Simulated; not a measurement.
# Racah parameters and Slater integrals of the screened Pt d shell in cubic BaPtO₃

A DFT+U calculation usually describes the repulsion within a d shell by two numbers, U and J, and builds all orbital-dependent interactions from them as if the ion were a spherical atom. Platinum in an oxide perovskite is a demanding case, because its 5d orbitals mix strongly with oxygen. The test here uses a model cell of BaPtO₃ in the ideal cubic perovskite structure, not necessarily a known phase. The first attempt contains an error, which is found and put right further on.

## From the interaction to three numbers

For real d orbitals $\phi_m$ and a screened interaction $W$, the direct and exchange elements are

$$U_{m,m'}=\iint \phi_m^2(\mathbf r)\,W(\mathbf r,\mathbf r')\,\phi_{m'}^2(\mathbf r')\,d\mathbf r\,d\mathbf r'$$

$$J_{m,m'}=\iint \phi_m(\mathbf r)\phi_{m'}(\mathbf r)\,W(\mathbf r,\mathbf r')\,\phi_m(\mathbf r')\phi_{m'}(\mathbf r')\,d\mathbf r\,d\mathbf r'$$

Two approximations make the shell atomic. First, all five orbitals share one radial function $R(r)$. Second, $W$ is unchanged when both positions are rotated together about the nucleus. It can then be expanded, like the bare $1/r_{12}$, as

$$W(\mathbf r,\mathbf r')=\sum_k w_k(r,r')\,\frac{4\pi}{2k+1}\sum_q Y_{kq}(\hat{\mathbf r})\,Y^*_{kq}(\hat{\mathbf r}')$$

Products of two d functions contain only $k=0,2,4$, so three Slater integrals remain:

$$F^k=\iint R^2(r)\,R^2(r')\,w_k(r,r')\,r^2r'^2\,dr\,dr'$$

Screening does not by itself spoil this form. With one common radial function, only a departure from spherical symmetry about the site does.

Racah's combinations are

$$A=F^0-\frac{F^4}{9},\qquad B=\frac{F^2}{49}-\frac{5F^4}{441},\qquad C=\frac{35F^4}{441}$$

The angular integrals then give

$$J_{x^2-y^2,xy}=C,\qquad J_{z^2,xz}=B+C$$

$$J_{xy,xz}=J_{x^2-y^2,xz}=3B+C$$

$$J_{z^2,xy}=J_{z^2,x^2-y^2}=4B+C$$

$$U_{m,m}=A+4B+3C,\qquad U_{m,m'}=U_{m,m}-2J_{m,m'}\quad(m\neq m')$$

The choice of test matters. Cubic symmetry alone ties the four exchange elements between an e_g and a t₂g orbital to two numbers. Those two serve as inputs, and the test is made on elements within t₂g and within e_g.

| quantity | symbol | value | unit | origin |
| --- | --- | --- | --- | --- |
| exchange element between x²−y² and xy | $J_{x^2-y^2,xy}$ | 0.358 | eV | computed [1] |
| exchange element between z² and xy | $J_{z^2,xy}$ | 0.593 | eV | computed [1] |
| direct element within one t₂g orbital | $U_{xy,xy}$ | 6.801 | eV | computed [1] |
| bare direct element within a t₂g orbital, a measure of its compactness | $V_{xy,xy}$ | 16.15 | eV | computed [1] |
| the same within an e_g orbital | $V_{z^2,z^2}$ | 16.78 | eV | computed [1] |

[1] Computed: unnamed code, constrained RPA on LDA, plane waves, PAW.

## Fixing the parameters

The first exchange element is Racah's $C$ itself:

$$C=J_{x^2-y^2,xy}=0.358\ \text{eV}$$

The second gives $B$ (the last digit is rounded down from an exact half):

$$B=\frac{J_{z^2,xy}-J_{x^2-y^2,xy}}{4}=\frac{0.593-0.358}{4}=0.0587\ \text{eV}$$

The direct element gives $A$:

$$A=U_{xy,xy}-4B-3C=6.801-4\times0.0587-3\times0.358=5.492\ \text{eV}$$

Inverting Racah's definitions yields the Slater integrals:

$$F^4=\frac{441\,C}{35}=\frac{441\times0.358}{35}=4.51\ \text{eV}$$

$$F^2=49B+7C=49\times0.0587+7\times0.358=5.38\ \text{eV}$$

$$F^0=A+\frac{F^4}{9}=5.492+\frac{4.51}{9}=5.99\ \text{eV}$$

$$\frac{F^4}{F^2}=\frac{4.51}{5.38}=0.838$$

## Predicting the other elements

$$J_{xy,xz}=3B+C=3\times0.0587+0.358=0.534\ \text{eV}$$

$$J_{z^2,x^2-y^2}=4B+C=4\times0.0587+0.358=0.593\ \text{eV}$$

$$U'_{xy,xz}=U_{xy,xy}-2J_{xy,xz}=6.801-2\times0.534=5.733\ \text{eV}$$

$$U_{z^2,z^2}=A+4B+3C=5.492+4\times0.0587+3\times0.358=6.801\ \text{eV}$$

The second and fourth results return input values, because a spherical shell requires $J_{z^2,x^2-y^2}=J_{z^2,xy}$ and $U_{z^2,z^2}=U_{xy,xy}$. These equalities are the predictions.

## One Hund coupling for DFT+U

DFT+U also needs a single Hund coupling $J_S$ for the shell. Kanamori's J, the exchange between t₂g orbitals, is the familiar choice:

$$J_S=3B+C=3\times0.0587+0.358=0.534\ \text{eV}$$

This can be checked by going backwards. A DFT+U program recovers the Slater integrals from its input through $F^2+F^4=14J_S$. Fourteen times 0.534 eV is about 7.5 eV, but the integrals found above add up to 9.89 eV. About a quarter of the anisotropic interaction has been lost.

The fault is that two different averages share the name J. Kanamori's J is one exchange element, correct for a model containing only the t₂g shell. The DFT+U parameter describes all five orbitals:

$$J_S=\frac{F^2+F^4}{14}=\frac72B+\frac75C$$

This is 7/5 of the mean exchange over the ten orbital pairs. The correct value is

$$J_S=\frac{5.38+4.51}{14}=0.706\ \text{eV}$$

With the wrong input and a fixed ratio $F^4/F^2$, multiplet splittings would shrink to about three quarters of their proper size.

| step | symbol | value | unit |
| --- | --- | --- | --- |
| Racah C | $C$ | 0.358 | eV |
| Racah B | $B$ | 0.0587 | eV |
| Racah A | $A$ | 5.492 | eV |
| Slater integral F⁴ | $F^4$ | 4.51 | eV |
| Slater integral F² | $F^2$ | 5.38 | eV |
| Slater integral F⁰ | $F^0$ | 5.99 | eV |
| ratio F⁴/F² | $F^4/F^2$ | 0.838 | – |
| predicted exchange between two t₂g orbitals | $J_{xy,xz}$ | 0.534 | eV |
| predicted exchange between the two e_g orbitals | $J_{z^2,x^2-y^2}$ | 0.593 | eV |
| predicted direct element between two t₂g orbitals | $U'_{xy,xz}$ | 5.733 | eV |
| predicted direct element within an e_g orbital | $U_{z^2,z^2}$ | 6.801 | eV |
| Slater-averaged Hund coupling | $J_S$ | 0.706 | eV |

## How spherical is the shell?

The reference elements come from the same constrained RPA calculation as the inputs. The comparison therefore tests the spherical relations, not the accuracy of constrained RPA.

| quantity | this estimate | held against | unit | estimate less reference |
| --- | --- | --- | --- | --- |
| exchange between t₂g orbitals | 0.534 | 0.518 (a) | eV | +0.016 (+3.1 %) |
| exchange between e_g orbitals | 0.593 | 0.610 (a) | eV | −0.017 (−2.8 %) |
| direct element between t₂g orbitals | 5.733 | 5.755 (a) | eV | −0.022 (−0.4 %) |
| direct element within an e_g orbital | 6.801 | 7.083 (a) | eV | −0.28 (−4.0 %) |

(a) Full calculation, as in [1].

The exchange elements obey the relations to about 3 %, with opposite signs in the two subshells. The 0.4 % agreement for $U'_{xy,xz}$ is flattering, since most of that value is the input $U_{xy,xy}$. Its miss of −0.022 eV is better set against the computed difference between $U_{xy,xy}$ and $U'_{xy,xz}$, roughly 1.0 eV, of which it is about 2 %.

The largest miss in energy is on e_g, where the computed direct element exceeds the spherical prediction by 0.282 eV. The bare elements show where this begins. One common radial function would make them equal, yet $V_{z^2,z^2}$ exceeds $V_{xy,xy}$ by 0.63 eV. Screening removes more from e_g than from t₂g and so reduces the difference; it does not cause it.

The same compactness can account for much of the exchange pattern. If the e_g function were a uniformly shrunken t₂g function, all its bare Coulomb integrals would be about 4 % larger. The mixed elements used as inputs would lie halfway, leaving t₂g exchange about 2 % below the prediction and e_g exchange about 2 % above. The signs agree, and the size is about two thirds of what is found. The remainder may come from non-spherical screening or orbital shape; that part is conjecture.

The individual Slater integrals are much less secure than the elements. Taking $B$ from the computed exchange within e_g and within t₂g gives $0.610-0.518=0.092$ eV instead of 0.0587 eV. Then $C$ falls to about 0.24 eV and $F^4/F^2$ to about one half. The original choice is fairer, because both its elements pair an e_g with a t₂g orbital and the difference in compactness largely cancels. Even so, 0.838 should not be read as an atomic property of platinum.

The average $J_S$ is robust. Replacing the predicted exchange by the computed one in the three t₂g pairs and the single e_g pair lowers it by only about 0.004 eV.

## What this says of platinum in BaPtO₃

The Pt d shell is close to spherical in its exchange, but its two subshells differ in size. Strong mixing with oxygen would suggest more extended e_g orbitals. Here the oxygen p states have orbitals of their own, so the d functions need not carry that spread. This can explain why e_g is not looser, though not fully why it is tighter.

The difference falls where it matters chemically: in the usual ionic picture of low-spin Pt⁴⁺, t₂g is filled and e_g is empty. A spherical DFT+U interaction with this $J_S$ represents the average exchange well, but anchored to t₂g it understates the repulsion of two electrons in one e_g orbital by 0.282 eV. These values belong to this non-magnetic calculation and its d and oxygen p orbitals, and should not be carried over to a model with d orbitals alone.

Measured cost of this study's runs, whether or not they are used above (LDA, BaPtO3, 5 atoms, cutoff 420 eV), all on 4 threads of Arm Neoverse V2, shared host:

| run | k-mesh | screening k-mesh | wall time |
| --- | --- | --- | --- |
| cell relaxation | 6×6×6 | – | 5.3 s |
| SCF and constrained RPA | 8×8×8 | 4×4×4 | 2.6 min |
